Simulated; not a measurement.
# Scatterers in a linear Au chain, part 5 of 5

Which defect blocks the current most, and in which spin?

DFT PBE, plane waves, PAW; relaxation of a chain's period (the session's first sound run).

So far, conductance of the junction (G₀): step 5 (transmission, 15 atoms, defect NO placed at the side, top site) 0.973; step 8 (the open system, 13 atoms, defect one Au replaced by W) 0.857.

## Step 10: A varied input

This step: DFT PBE, plane waves, PAW; transmission of a junction in a chain; changed: output.transmission.temperature = 77.0, output.transmission.reduced_basis = false.

System of this step: linear Au chain, NO placed at the side, top site. The cell holds 15 atoms: 13 Au, 1 N and 1 O. Its edges and angles: a = 7.500 Å, b = 7.500 Å, c = 33.558 Å, α = 90.0°, β = 90.0°, γ = 90.0°. Regions: held atoms, 7 atoms (7 Au); free atoms, 8 atoms (6 Au, 1 N and 1 O). Vacuum lies along a and b. The structure's axis is c.

The atoms of the transmission run (NO placed at the side, top site) are kept and the input is varied, to see whether the result depends on it. The ELF is not written this time.

File input.yaml:

```yaml
crystal:
  lattice:
    - [7.5, 0.0, 0.0]
    - [0.0, 7.5, 0.0]
    - [0.0, 0.0, 33.5576966872]
  atoms:
    - { symbol: Au, position: [0.5, 0.5, 0.0] }
    - { symbol: Au, position: [0.5, 0.5, 0.076923077] }
    - { symbol: Au, position: [0.5, 0.5, 0.153846154] }
    - { symbol: Au, position: [0.5, 0.5, 0.230769231] }
    - { symbol: Au, position: [0.5, 0.5883253416, 0.3079367401] }
    - { symbol: Au, position: [0.5, 0.4862094148, 0.3834315047] }
    - { symbol: Au, position: [0.5, 0.5441844322, 0.4638773875] }
    - { symbol: Au, position: [0.5, 0.4617857711, 0.5419028833] }
    - { symbol: Au, position: [0.5, 0.5284087815, 0.6194439612] }
    - { symbol: Au, position: [0.5, 0.4026024321, 0.6930797382] }
    - { symbol: Au, position: [0.5, 0.5, 0.769230769] }
    - { symbol: Au, position: [0.5, 0.5, 0.846153846] }
    - { symbol: Au, position: [0.5, 0.5, 0.923076923] }
    - { symbol: "N", position: [0.5, 0.8206504898, 0.4571285913], spin: 0.1 }
    - { symbol: O, position: [0.5, 0.9100976468, 0.4848986334], spin: 0.08 }
magnetization:
  spin_polarized: true
kpoints:
  mp_grid: { grid: [1, 1, 4] }
scf:
  occupations: { method: fermi_dirac, width: 0.05 }
hamiltonian:
  xc: pbe
output:
  transmission:
    e_range: [-2, 2]
    de: 0.035
    kmesh: [1, 1]
    reduced_basis: false
    leads: [[12, 0]]
    temperature: 77.0
  dos: { projected: true, e_range: [-4, 3] }
  write_potential: true
  write_density: true
  volumetric_format: npy
```

The run is started by

```bash
$ dft run input.yaml --threads 4 --pin off --max-ram 8192MiB --backend cpu --events-out ev --progress --plain --runs-dir out
```

Numbers of over 12 decimals in the logs are rounded to 6 here.

The program printed:

```text
[...]
Crystal: 15 atoms, lattice volume = 1887.620 Å³
Basis set: ecut = 420 eV, 36929 PW (Γ)
Bands: 155, of which v1, the nominal top of the filled ones, is band 129 counted from 1 (128 counted from 0)
Symmetry: 2 space group operations
[...]
k-points: 3 of 4 (time reversal used)
[...]
Starting moments: Σ|m| = 0.18 μB on 2 of 15 sites
[...]
SCF iter   1: F=—  HF=-171874.518674 eV  |F-HF|=—  |Δ(HF+E_count)|=         —  Δρ=1.24e-2 (↑1.23e-2 ↓1.24e-2)  dr2=1.58e1  dr2_m=8.75e-3  M=0.002 μB ∫|m|=0.069 μB  β_m=0.30  ethr=3.10e-3  ⟨swp⟩=6.3  Hψ=3686  notcnv=0  defer=26
[...]
SCF iter  47: F=-171871.855566 eV  HF=-171871.855566 eV  |F-HF|=0.00e0  |Δ(HF+E_count)|=    0.00e0  Δρ=2.22e-8 (↑2.22e-8 ↓2.13e-8)  dr2=8.51e-12  dr2_m=7.11e-12  M=0.177 μB ∫|m|=0.219 μB  ethr=1.24e-12  ⟨swp⟩=2.0  Hψ=1028  notcnv=0
SCF 1 converged in 47 iterations: F = -171871.855566 eV  dr2 = 8.51e-12
[...]
transmission: 12 of 106 steps passed
transmission: 24 of 106 steps passed
[...]
transmission: 106 of 106 steps passed
[...]
SCF converged after 47 iterations
Magnetization: 0.1767 μB (129.0884 up, 128.9116 down)
Absolute magnetization: 0.2200 μB (∫|ρ↑−ρ↓|, with the PAW one-centre terms)
[...]
Per-site moments (μB) at R_I (Å): [(-0.000174673, 1.064812), (-0.000495301, 1.064812), (-0.000281602, 1.064812), (-0.000581951, 1.064812), (-0.000969181, 1.091749), (-0.000847572, 1.091749), (-0.00154661, 0.860404), (-0.00187069, 1.092977), (-0.00139351, 1.091088), (-0.000418424, 1.091088), (-0.000133052, 1.064812), (-0.000193801, 1.064812), (-0.000353009, 1.064812), (0.045666, 0.473653), (0.036298, 0.473653)]
Free energy (F): -171871.855566 eV
[...]
Internal energy: -171871.719707 eV  (E = F + TS)
E sigma→0 (E₀):  -171871.787637 eV
Entropy (-TS):   -0.135859 eV (-9.057 meV/atom)
Fermi energy:    -3.120619 eV
[...]
--- Band table (eV; the first three rows and the last of 6) ---
  k-point 0 ↑: bands = [... 125 lower, -3.4338, -3.3096, -3.2518, -3.2163, -3.0431, -2.7624, -2.6278, -2.1817, ... 22 higher]
  k-point 1 ↑: bands = [... 125 lower, -3.3810, -3.3048, -3.2479, -3.2174, -3.0431, -2.9635, -2.4370, -2.1260, ... 22 higher]
  k-point 2 ↑: bands = [... 125 lower, -3.3313, -3.2800, -3.2186, -3.1940, -3.1453, -3.0430, -2.3527, -1.9385, ... 22 higher]
  k-point 2 ↓: bands = [... 125 lower, -3.3310, -3.2798, -3.2186, -3.1933, -3.1444, -2.6999, -2.3102, -1.9382, ... 22 higher]
--- Transmission ---
  basis      : 497 plane waves across, 53 finite elements along
  points     : 1, standing for a mesh of 1 x 1
[...]
channels       : 1.000000e0 up, 1.000000e0 down
    conductance    : none, the energies end too early or step too widely for 77 K: set another output.transmission.e_range or a lower de, or, where they end at an eighth of basis.ecutwfc, a higher one
  junction   : crystal 0 to crystal 0, 0.59 to 31.57 Å
    transmission   : 9.830034e-1 up, 9.849511e-1 down
[...]
```

Run time: 17 min. Hardware: 4 threads of Arm Neoverse V1, shared host; peak memory 4.9 GiB; 64 min of CPU time.

Numbers from this step:

```
energy at zero smearing                                       : -171871.7876 eV
total moment                                                  : 0.1767 μB
absolute moment                                               : 0.2200 μB
transmission at the energy nearest the Fermi level, spin up   : 0.9830
transmission at the energy nearest the Fermi level, spin down : 0.9850
channels at the energy nearest the Fermi level, spin up       : 1
step of the lead's Hamiltonian                                : 7.4 meV
```

Transmission against energy, zero at the Fermi level:

```csv
energy (eV),spin up,spin down
-2.000,0.866,0.901
-1.895,1.24,1.27
-1.825,1.33,1.36
-1.790,1.27,1.29
-1.685,1.10,1.08
-1.615,1.12,1.08
-1.510,1.37,1.33
-1.440,1.69,1.65
-1.405,0.973,0.873
-1.300,1.05,1.08
-1.195,1.39,1.40
-1.090,1.45,1.44
-1.020,1.56,1.56
-0.985,1.53,1.53
-0.915,1.39,1.38
-0.810,1.34,1.33
-0.705,1.43,1.41
-0.600,1.07,1.07
-0.495,0.966,0.966
-0.390,0.963,0.963
-0.285,0.968,0.969
-0.215,0.973,0.973
-0.110,0.945,0.944
-0.005,0.983,0.985
0.100,0.965,0.971
0.205,0.938,0.947
0.310,0.906,0.920
0.415,0.869,0.891
0.485,0.837,0.868
0.590,0.763,0.820
0.695,0.603,0.728
0.800,0.217,0.498
0.905,0.0884,0.0420
1.010,0.597,0.313
1.115,0.810,0.707
1.185,0.862,0.807
1.290,0.887,0.861
1.325,0.887,0.867
1.395,0.882,0.867
1.500,0.861,0.851
1.605,0.833,0.826
1.710,0.802,0.796
1.815,0.771,0.765
1.885,0.752,0.747
```

The open channels of the lead by energy, zero at the Fermi level:

```csv
energy (eV),spin up,spin down
-2.000,3,3
-1.790,3,3
-1.615,3,3
-1.405,5,5
-1.195,5,5
-0.985,6,6
-0.810,4,4
-0.600,4,4
-0.390,4,4
-0.215,4,4
-0.005,1,1
0.205,1,1
0.415,1,1
0.590,1,1
0.800,1,1
1.010,1,1
1.185,1,1
1.395,1,1
1.605,1,1
1.815,1,1
```

It took 17 min against 5 min for the run it varies; the program gives no conductance for this window, step and temperature, so that result is lost.

The total moment, absolute moment, transmission at the energy nearest the Fermi level, spin up and transmission at the energy nearest the Fermi level, spin down stay within 0.2 % plus 0.001 of the run it varies.

## Step 11: Summary of results

* conductance of the perfect wire: 1.41 G₀
* conductance, NO placed at the side, top site: 0.973 G₀
* thermopower, NO placed at the side, top site: -0.933 μV/K
* conductance, one Au replaced by W: 0.857 G₀
* thermopower, one Au replaced by W: 1.81 μV/K

The lowest conductance comes with one Au replaced by W (0.857 G₀) and the highest with NO placed at the side, top site (0.973 G₀). With NO placed at the side, top site, 54 % of the conductance of that run's own lead (1.81 G₀) is left, but 69 % of the perfect wire's own run (1.41 G₀): the two leads differ, so the share is not well defined. With one Au replaced by W, 48 % of the conductance of that run's own lead (1.80 G₀) is left, but 61 % of the perfect wire's own run (1.41 G₀): the two leads differ, so the share is not well defined. Transport is coherent and elastic here: the atoms are frozen, so scattering by vibrations plays no part. In 2 junction runs the lead taken from the cell conducts 1.80 G₀ to 1.81 G₀ against 1.41 G₀ for the perfect chain's own run, a sign of another magnetic state or a shifted level there. With NO placed at the side, top site several atoms of the wire itself moved far in the relaxation, so the changed stretch between the held leads may scatter as well as the defect. Adsorbates are named by the site where they were placed; the distances after each relaxation show where they ended. The free region is short: held atoms still bear up to 0.7 eV/Å after a relaxation, and in that cell it isn't centred on the defect. Spin-orbit coupling is left out, which matters for the bands of heavy atoms. No search over magnetic orders was made; another may lie lower. The box is narrow for bonds this long, so the chain feels its sideways images. One term of the program's error estimate for a conductance, of a junction or of the perfect wire, reaches 31 % in this session. The program marked the mesh across the current as unconverged: one point across may be too few, as where atoms come near their images or a face has no vacuum. Conductances of a perfect chain off the multiples of half a G0 come from band edges within the thermal window; the square box also splits pairs of bands that an isolated chain keeps degenerate, which moves such edges. The lead's cell of one atom keeps the chain straight and evenly spaced; a zigzag or dimerised form may lie lower.

[Logs are printed without paths, hosts, clocks, repeated set-up lines and the standing remarks that a program may print on its own settings, such as how far it seeks lower states.]

[Hosts, paths, dates, database ids (printed as entryN), source tags and the programs' standing remarks are cut or masked in the printed files.]
